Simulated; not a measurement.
# Simulated STM of silicene, 2 layers, AA, part 2 of 4

Aim: Tersoff-Hamann images and vacuum spectra of silicene, 2 layers, AA.

Plane-wave DFT, LDA, built-in PAW (the session's first sound run).

So far. Step 2 (Relaxation): The lattice constant a goes from 3.870 to 3.702 Å.

**3. Images and spectra**

This step: plane-wave DFT, LDA, built-in PAW; Tersoff-Hamann images.

In the Tersoff-Hamann model the current follows the density of the states between the Fermi level and the bias, at the tip's place. That density is a faint tail, so the mesh is dense, empty bands are added and converged tightly, and narrow windows give the spectrum.

The cell differs from the one that the last finished run ended in (c 38.800 → 20.613 Å).

input.yaml

```yaml
crystal:
  lattice:
    - [3.7020422261, 0.0, 0.0]
    - [-1.851021113, 3.2060626137, 0.0]
    - [0.0, 0.0, 20.6129412689]
  atoms:
    - { symbol: Si, position: [0.6666666667, 0.3333333333, 0.4123623062] }
    - { symbol: Si, position: [0.3333333333, 0.6666666667, 0.4594628112] }
    - { symbol: Si, position: [0.6666666667, 0.3333333333, 0.5405371888] }
    - { symbol: Si, position: [0.3333333333, 0.6666666667, 0.5876376938] }
kpoints:
  mp_grid: { grid: [18, 18, 1] }
hamiltonian:
  xc: lda
scf:
  occupations: { method: fermi_dirac, width: 0.05 }
  convergence: { dr2_threshold: 1.0e-09 }
  n_extra_bands: 10
efield:
  axis: 3
  dipole_correction: true
  ramp_position: 0.97
  ramp_width: 0.06
output:
  band_densities:
    - { e_range: [-1.2, 0] }
    - { e_range: [-2.0, 0] }
    - { e_range: [-2.8, 0] }
    - { e_range: [0, 1.2] }
    - { e_range: [0, 2.0] }
    - { e_range: [0, 2.8] }
    - { e_range: [-3.0, -2.8] }
    - { e_range: [-2.8, -2.6] }
    - { e_range: [-2.6, -2.4] }
    - { e_range: [-2.4, -2.2] }
    - { e_range: [-2.2, -2.0] }
    - { e_range: [-2.0, -1.8] }
    - { e_range: [-1.8, -1.6] }
    - { e_range: [-1.6, -1.4] }
    - { e_range: [-1.4, -1.2] }
    - { e_range: [-1.2, -1.0] }
    - { e_range: [-1.0, -0.8] }
    - { e_range: [-0.8, -0.6] }
    - { e_range: [-0.6, -0.4] }
    - { e_range: [-0.4, -0.2] }
    - { e_range: [-0.2, 0.0] }
    - { e_range: [0.0, 0.2] }
    - { e_range: [0.2, 0.4] }
    - { e_range: [0.4, 0.6] }
    - { e_range: [0.6, 0.8] }
    - { e_range: [0.8, 1.0] }
    - { e_range: [1.0, 1.2] }
    - { e_range: [1.2, 1.4] }
    - { e_range: [1.4, 1.6] }
    - { e_range: [1.6, 1.8] }
    - { e_range: [1.8, 2.0] }
    - { e_range: [2.0, 2.2] }
    - { e_range: [2.2, 2.4] }
    - { e_range: [2.4, 2.6] }
    - { e_range: [2.6, 2.8] }
    - { e_range: [2.8, 3.0] }
  band_residual_tolerance: 0.0001
  dos: { projected: true, e_range: [-5, 4] }
  write_potential: true
  write_density: true
  volumetric_format: npy
```

Run with:

```
dft run input.yaml --threads 2 --pin off --max-ram 3072MiB --backend cpu --events-out ev --progress --plain --runs-dir out
```

Numbers of over 12 decimals in the logs are rounded to 6 here.

The program printed:

```text
[...]
Crystal: 4 atoms, lattice volume = 244.655 Å³
Basis set: ecut = 420 eV, 4785 PW (Γ)
Bands: 18, of which v1, the nominal top of the filled ones, is band 8 counted from 1 (7 counted from 0)
Symmetry: 6 space group operations
k-points: 37 of 324 (time reversal used)
[...]
SCF iter   1: F=—  HF=-2432.404735 eV  |F-HF|=—  |Δ(HF+E_count)|=         —  Δρ=2.33e-3  dr2=2.29e-2  ethr=1.77e-3  p=0.000 e·Å  D=6.55e-15 V/Å  ΔV_dip=-0.00 eV  dr2_dipole=5.25e-8  V_vac-E_F(+/−)=4.63/4.63 eV  ⟨swp⟩=8.8  Hψ=5472  notcnv=0  defer=30
efield: sawtooth ramp at fractional position 0.9700 (set: `efield.ramp_position`, or a place that a band, a saddle search or an elastic batch's reference lends), width 0.0600; the density the first Hamiltonian is built on has a dipole p = 0.000 e·Å; the dipole correction subtracts the counter field D = 6.55e-15 V/Å, which shifts the + side's vacuum level by -0.00 eV against the − side's; the planar-averaged density in the ramp window peaks in size at 3.9e-6 e/Å³
[...]
SCF iter   2: F=—  HF=-2432.411711 eV  |F-HF|=—  |Δ(HF+E_count)|=   6.98e-3  Δρ=1.83e-3  dr2=4.75e-2  ethr=1.43e-4  p=0.000 e·Å  D=4.42e-5 V/Å  ΔV_dip=-0.00 eV  dr2_dipole=3.18e-7  V_vac-E_F(+/−)=5.01/5.01 eV  ⟨swp⟩=4.0  Hψ=1625  notcnv=0  defer=153
[...]
SCF iter   9: F=-2432.402229 eV  HF=-2432.402229 eV  |F-HF|=8.69e-11  |Δ(HF+E_count)|=  2.27e-12  Δρ=7.50e-8  dr2=8.75e-11  ethr=6.25e-12  p=0.000 e·Å  D=4.63e-7 V/Å  ΔV_dip=-0.00 eV  dr2_dipole=2.61e-11  V_vac-E_F(+/−)=4.82/4.82 eV  ⟨swp⟩=16.9  Hψ=4505  notcnv=0
SCF 1 converged in 9 iterations: F = -2432.402229 eV  dr2 = 8.75e-11
[...]
SCF converged after 9 iterations
Free energy (F): -2432.402229 eV
[...]
Internal energy: -2432.392461 eV  (E = F + TS)
E sigma→0 (E₀):  -2432.397345 eV
Entropy (-TS):   -0.009768 eV (-2.442 meV/atom)
Fermi energy:    -1.202030 eV
Dipole field:    D = -0.000006 V/Å  (p = -0.000008 e·Å, saw-weighted, corrected)
Work function:   Φ+ = 4.8196 eV   Φ− = 4.8195 eV
Levels:          The Fermi level and band energies are counted from a zero that moves with the ramp; work functions are not
[...]
--- Band table (eV; the first three rows and the last of 37) ---
  k-point 0: bands = [... 4 lower, -2.8482, -2.7043, -1.0741, -0.7233, -0.7233, 0.5045, 1.1064, 1.1064, ... 6 higher]
  k-point 1: bands = [... 4 lower, -2.9396, -2.6682, -1.1057, -0.8082, -0.6458, 0.6211, 1.0806, 1.2745, ... 6 higher]
  k-point 2: bands = [... 4 lower, -3.1724, -2.5724, -1.9094, -1.0264, -0.2025, 0.8021, 1.2785, 1.7367, ... 6 higher]
  k-point 36: bands = [... 4 lower, -6.9639, -4.6650, -3.3879, -3.3879, 0.4125, 1.1069, 1.1069, 4.1331, ... 6 higher]
--- Band densities, each state counted as filled ---
  window                                       electrons  max residual (eV)  cut levels
  e_range: [-1.2, 0]                            2.000000             9.1e-6           0
  e_range: [-2, 0]                              3.777778             9.1e-6           0
  e_range: [-2.8, 0]                            4.728395             9.1e-6           0
  e_range: [0, 1.2]                             1.351852             4.8e-5           0
  e_range: [0, 2]                               2.944444             4.8e-5           0
  e_range: [0, 2.8]                             5.759259             4.8e-5           0
  e_range: [-3, -2.8]                           0.259259             7.9e-6           0
  e_range: [-2.8, -2.6]                         0.296296             7.6e-6           0
  e_range: [-2.6, -2.4]                         0.296296             8.4e-6           0
  e_range: [-2.4, -2.2]                         0.222222             5.8e-6           0
  e_range: [-2.2, -2]                           0.135802             4.0e-6           0
  e_range: [-2, -1.8]                           0.370370             8.5e-6           0
  e_range: [-1.8, -1.6]                         0.401235             8.5e-6           0
  e_range: [-1.6, -1.4]                         0.413580             9.0e-6           0
  e_range: [-1.4, -1.2]                         0.592593             8.7e-6           0
  e_range: [-1.2, -1]                           0.500000             8.5e-6           0
  e_range: [-1, -0.8]                           0.851852             9.1e-6           0
  e_range: [-0.8, -0.6]                         0.222222             6.2e-6           0
  e_range: [-0.6, -0.4]                         0.148148             8.7e-6           0
  e_range: [-0.4, -0.2]                         0.129630             7.7e-6           0
  e_range: [-0.2, 0]                            0.148148             8.1e-6           0
  e_range: [0, 0.2]                             0.302469             3.3e-5           0
  e_range: [0.2, 0.4]                           0.185185             4.8e-5           0
  e_range: [0.4, 0.6]                           0.086420             3.4e-5           0
  e_range: [0.6, 0.8]                           0.259259             3.5e-5           0
  e_range: [0.8, 1]                             0.148148             3.5e-5           0
  e_range: [1, 1.2]                             0.370370             3.4e-5           0
  e_range: [1.2, 1.4]                           0.481481             3.0e-5           0
  e_range: [1.4, 1.6]                           0.685185             2.8e-5           0
  e_range: [1.6, 1.8]                           0.240741             3.2e-5           0
  e_range: [1.8, 2]                             0.185185             3.3e-5           0
  e_range: [2, 2.2]                             0.611111             3.2e-5           0
  e_range: [2.2, 2.4]                           0.518519             3.5e-5           0
  e_range: [2.4, 2.6]                           1.018519             3.4e-5           0
  e_range: [2.6, 2.8]                           0.666667             3.0e-5           0
  e_range: [2.8, 3]                             0.777778             3.2e-5           0
```

Elapsed: 23 s, on 2 threads of Arm Neoverse N1, shared host; peak memory 0.48 GiB; 43 s of CPU time.

Numbers from this step:

```yaml
energy_at_zero_smearing: -2432.3973 eV
work_function_upper_face: 4.820 eV
dipole_along_the_normal: -7.78e-6 e·Å
decay_constant_at_minus_1p2_v: 1.301 Å⁻¹
decay_constant_at_minus_2_v: 1.298 Å⁻¹
decay_constant_at_minus_2p8_v: 1.301 Å⁻¹
decay_constant_at_plus_1p2_v: 1.183 Å⁻¹
decay_constant_at_plus_2_v: 1.007 Å⁻¹
decay_constant_at_plus_2p8_v: 0.9012 Å⁻¹
```

Tip height over the top atom over a1 and a2. Constant current at the density 9.205e-07 e/Å^3, sample bias +1.2 V.

Ten even steps from '0' (4.947 Å) to '9' (5.045 Å):
```
0001223455666665543221000
0011233455666655433211000
1112334455555554433211100
1223344555555554433221111
2233444555555544433222222
3334445555555544433333333
4444555555555554444444444
5555555555555555555555555
5555555555555555556666665
6665555555555666666666666
6665555555556667777777777
7665555555566777888888877
7665555555667778889988877
6655544555667788999998877
6554444455677889999998877
5544444455678899999998876
5433333455678899999988765
4333333456678999999987665
3222223456678999999876654
2211223456678899988766543
1111123456678888887665432
1001123456678888876654321
0000123456677777766543210
0000123455677777655432100
0001123455667766554321100
```
Columns: a1 from 0 to 0.96; rows upwards: a2 from 0 to 0.96.

Tip height over the top atom over a1 and a2. Constant current at the density 1.102e-05 e/Å^3, sample bias +2 V.

Ten even steps from '_' (4.966 Å) to '@' (5.019 Å):
```
______..::--==++**####%%%%%%####**++==--::..______
____..::--==++****####%%%%####****++==--::..______
....::----==++**####%%%%%%####**++==----::....____
::::----==++****####%%%%####****++==----::::......
----====++****####%%%%%%####****++====----::::::::
====++++****####%%%%%%%%####****++++====----------
++++******####%%%%%%%%%%####******++++============
******######%%%%%%%%%%%%######******++++++++++++++
**########%%%%%%%%%%%%%%########******************
######%%%%%%%%%%%%%%%%%%%%########################
%%%%%%%%%%%%%%%%%%%%%%%%%%%%%%%%%%%%%%%%%%%%%%%%%%
%%%%%%%%############%%%%%%%%%%%%%%%%%%%%%%%%%%%%%%
%%%%##################%%%%%%%%@@@@@@@@@@@@@@@@%%%%
%%######********######%%%%%%@@@@@@@@@@@@@@@@@@%%%%
####**************####%%%%@@@@@@@@@@@@@@@@@@@@%%%%
******++++++++******##%%%%@@@@@@@@@@@@@@@@@@%%%%##
**++++======++++****##%%%%@@@@@@@@@@@@@@@@%%%%##**
++====----====++++**##%%%%@@@@@@@@@@@@@@%%%%##**++
==----------====++**##%%%%@@@@@@@@@@@@%%%%##**++==
--::::::::----==++**##%%%%@@@@@@@@@@%%%%##**++==--
::......::::--==++**##%%%%@@@@@@@@%%%%##**++==--::
..____....::--==++**##%%%%@@@@@@%%%%##**++==--::..
________..::--==++**##%%%%%%%%%%%%##**++==--::..__
________..::--==++**##%%%%%%%%%%##**++==--::..____
______..::--==++****##%%%%%%%%##****++==--::..____
```
Columns: a1 from 0 to 0.96; rows upwards: a2 from 0 to 0.96.

Tip height over the top atom over a1 and a2. Constant current at the density 1.447e-06 e/Å^3, sample bias -1.2 V.

Ten even steps from '0' (4.95 Å) to '9' (5.07 Å):
```
1122234455566655544322211
1222345566677666554322211
2223455677777776554322211
2234566788888876654322212
2345667889998876654322222
3455678999999876554322222
3456789999999876543222222
4567889999998876543222223
4567899999998765432211223
4567899999987654322111223
5677899999877654321111234
5677889988776543211111234
5667888887665432110011234
5567777776554321000001234
4566666665443210000001234
4555665554332100000001233
4455555443221100000011223
3444444332211000000011223
3333333222111000000111222
2222222221111100011111222
2222222221111111111112222
2222222222222222222222222
1111122222233333322222211
1111222233344444333222211
1112223344455554443322211
```
Columns: a1 from 0 to 0.96; rows upwards: a2 from 0 to 0.96.

Tip height over the top atom over a1 and a2. Constant current at the density 4.050e-04 e/Å^3, sample bias -2 V.

Ten even steps from '_' (2.77 Å) to '@' (3.20 Å):
```
::::::----====++******************++====----::::::
::::----==++++****############****++++==----::::::
::----==++****####%%%%%%%%%%####****++==----::::::
----==++****##%%%%%%%%%%%%%%%%##****++==----::::::
--==++****##%%%%@@@@@@@@@@%%%%##****++==----::::--
====++**##%%%%@@@@@@@@@@@@%%%%##**++====--::::::--
==++**##%%%%@@@@@@@@@@@@@@%%%%##**++==----::::----
++****##%%@@@@@@@@@@@@@@@@%%##****++==--::::::--==
++**##%%%%@@@@@@@@@@@@@@%%%%##**++==--::::::::--==
++**##%%%%@@@@@@@@@@@@%%%%##**++==--::::::::::--==
++**##%%%%@@@@@@@@@@%%%%##**++++----::....::----++
****##%%%%@@@@@@@@%%%%##****++==--::......::--==++
****##%%%%%%%%%%%%%%##****++==--::........::--==++
++**####%%%%%%%%####**++++==--::..______..::--==++
++****##########****++++==--::..________..::--==++
++****************++==----::..__________..::----==
++++++******++++++==----::..____________..::----==
====++++++++======--::::....__________....::::--==
==============----::::......________......::::----
----------------::::::..................::::::----
------------::::::::::::::::::::::::::::::::::::--
::::::::::::::::::::::--------------::::::::::::::
::::::::::::::----------========----------::::::::
::::::::::------======++++++++++======------::::::
..::::::----====++++++++****++++++++====----::::::
```
Columns: a1 from 0 to 0.96; rows upwards: a2 from 0 to 0.96.

Density over a1 and a2. Constant height 5 Å over the top atom, sample bias -2.8 V.

Ten even steps from '_' (2.01 × 1e-6 e/Å³) to '@' (2.66 × 1e-6 e/Å³):
```
....::::::----====++++++++++++++====----::::::....
..::::::--====++++************++++====--::::::....
::::::--====++****##########****++====--::::::....
::::--====++**####%%%%%%%%####**++====--::::::::::
::--====++**##%%%%%%@@%%%%%%##**++====--::::::::::
----==++**##%%%%@@@@@@@@%%%%##**++==----::::::::::
--==++**##%%%%@@@@@@@@@@%%%%##**++==--::::::::::::
--==++**##%%@@@@@@@@@@@@%%##**++==----::::..::::--
==++**##%%%%@@@@@@@@@@%%%%##**++==--::::....::::--
==++**##%%@@@@@@@@@@@@%%##**++==--::::......::::--
==++**##%%%%@@@@@@%%%%##**++==--::::........::::--
==++**##%%%%%%%%%%%%##**++==--::::....__....::::--
==++**####%%%%%%####**++==--::::..________..::::--
==++****########****++==--::::..__________..::::--
==++++**********++++==--::::..____________..::::--
====++++++++++++====--::::..______________..::::--
--==============----::::..________________..::::--
----========------::::....______________....::::--
--------------::::::....________________....::::::
::::::::::::::::::........__________........::::::
::::::::::::::::............................::::::
::::::::::::::::::::::::::::::::::::::::::::::::::
........::::::::::::::::::::::::::::::::::::::::..
........::::::::----------------------::::::::....
......::::::------================------::::::....
```
Columns: a1 from 0 to 0.96; rows upwards: a2 from 0 to 0.96.

Table of local density of states 4 A over the top atom by energy, zero at the Fermi level; values in e/(Å³ eV):

| energy (eV) | mean over the cell | over Si (atom 4) |
| --- | --- | --- |
| -2.90 | 4.9e-7 | 8.9e-7 |
| -2.70 | 2.4e-7 | 4.6e-7 |
| -2.50 | 5.1e-7 | 1.0e-6 |
| -2.30 | 5.6e-8 | 2.1e-9 |
| -2.10 | 2.0e-7 | 4.8e-7 |
| -1.90 | 5.9e-7 | 1.5e-6 |
| -1.70 | 2.6e-6 | 5.6e-6 |
| -1.50 | 1.9e-5 | 2.5e-5 |
| -1.30 | 3.2e-5 | 3.9e-5 |
| -1.10 | 3.0e-5 | 4.0e-5 |
| -0.90 | 6.3e-5 | 8.8e-5 |
| -0.70 | 5.8e-6 | 9.0e-6 |
| -0.50 | 2.1e-7 | 2.9e-7 |
| -0.30 | 7.4e-7 | 1.4e-6 |
| -0.10 | 5.7e-7 | 6.8e-7 |
| 0.10 | 2.9e-6 | 4.6e-6 |
| 0.30 | 1.3e-6 | 1.4e-6 |
| 0.50 | 1.6e-7 | 2.0e-7 |
| 0.70 | 7.1e-6 | 9.7e-6 |
| 0.90 | 5.8e-6 | 5.6e-6 |
| 1.10 | 3.3e-5 | 3.1e-5 |
| 1.30 | 5.8e-5 | 5.9e-5 |
| 1.50 | 7.3e-5 | 8.6e-5 |
| 1.70 | 3.1e-5 | 3.3e-5 |
| 1.90 | 1.9e-4 | 2.0e-4 |
| 2.10 | 4.1e-4 | 4.5e-4 |
| 2.30 | 2.6e-4 | 2.9e-4 |
| 2.50 | 5.5e-4 | 6.7e-4 |
| 2.70 | 2.6e-4 | 3.4e-4 |
| 2.90 | 3.2e-4 | 4.8e-4 |

States from -1.2 to 0 eV. Planar mean of the window's density against height over the top atom:

| height over the top atom (Å) | planar mean of the window's density (e/Å³) |
| --- | --- |
| 1.50 | 0.00903 |
| 1.75 | 0.00528 |
| 2.00 | 0.00299 |
| 2.25 | 0.00166 |
| 2.50 | 9.1e-4 |
| 2.75 | 4.9e-4 |
| 3.00 | 2.6e-4 |
| 3.25 | 1.4e-4 |
| 3.50 | 7.3e-5 |
| 3.75 | 3.8e-5 |
| 4.00 | 2.0e-5 |
| 4.25 | 1.0e-5 |
| 4.50 | 5.4e-6 |
| 4.75 | 2.8e-6 |
| 5.00 | 1.4e-6 |
| 5.25 | 7.5e-7 |
| 5.50 | 3.8e-7 |
| 5.75 | 2.0e-7 |
| 6.00 | 1.0e-7 |
| 6.25 | 5.2e-8 |
| 6.50 | 2.7e-8 |
| 6.75 | 1.4e-8 |

Projected DOS per atom over height of the atomic layer and energy from the Fermi level. Layers: Si Si Si Si from below.

Ten even steps from '0' (0.13 states/eV) to '9' (1.09 states/eV), each cell a mean:
```
3223
5335
5445
7777
4444
2112
5445
0220
0110
0110
0000
7007
9119
7227
2112
1111
2222
4554
3553
1331
0110
4334
```
Columns: height of the atomic layer (Å) from 8.5 to 12.1 (not evenly spaced); rows upwards: energy from the Fermi level (eV) from -4.97 to 3.92.

Band density in the ca plane at fractional y = 0.333, with atoms of Si within 0.2 Å of it.

Ten steps, logarithmic in the rise over the least value, from '0' (0.00 Å⁻³) to '9' (0.11 Å⁻³), each cell a mean:
```
00000000000001235678887765577876554321000000
00000000000001246799877776667775443210000000
00000000000001346899767777655664322210000000
00000000000001346899767777655654322110000000
00000000000001246899877776667765433210000000
00000000000001235688887765578876554321000000
00000000000000124566777764567777665321000000
00000000000000123445567654456677765421000000
00000000000000123345567654456677765421000000
00000000000000123566677754567777665321000000
```
Columns run along c (16.0 Å, from fractional 0.05 to 0.83 of the cell), rows up along a (3.7 Å). Atoms in or near the plane, at fractional coordinates: Si at (0.41, 0.67), Si at (0.54, 0.67).

[end of part 2 of 4]

[Logs are printed without paths, hosts, clocks, repeated set-up lines and the standing remarks that a program may print on its own settings, such as how far it seeks lower states.]

[Hosts, paths, dates, database ids (printed as entryN), source tags and the programs' standing remarks are cut or masked in the printed files.]
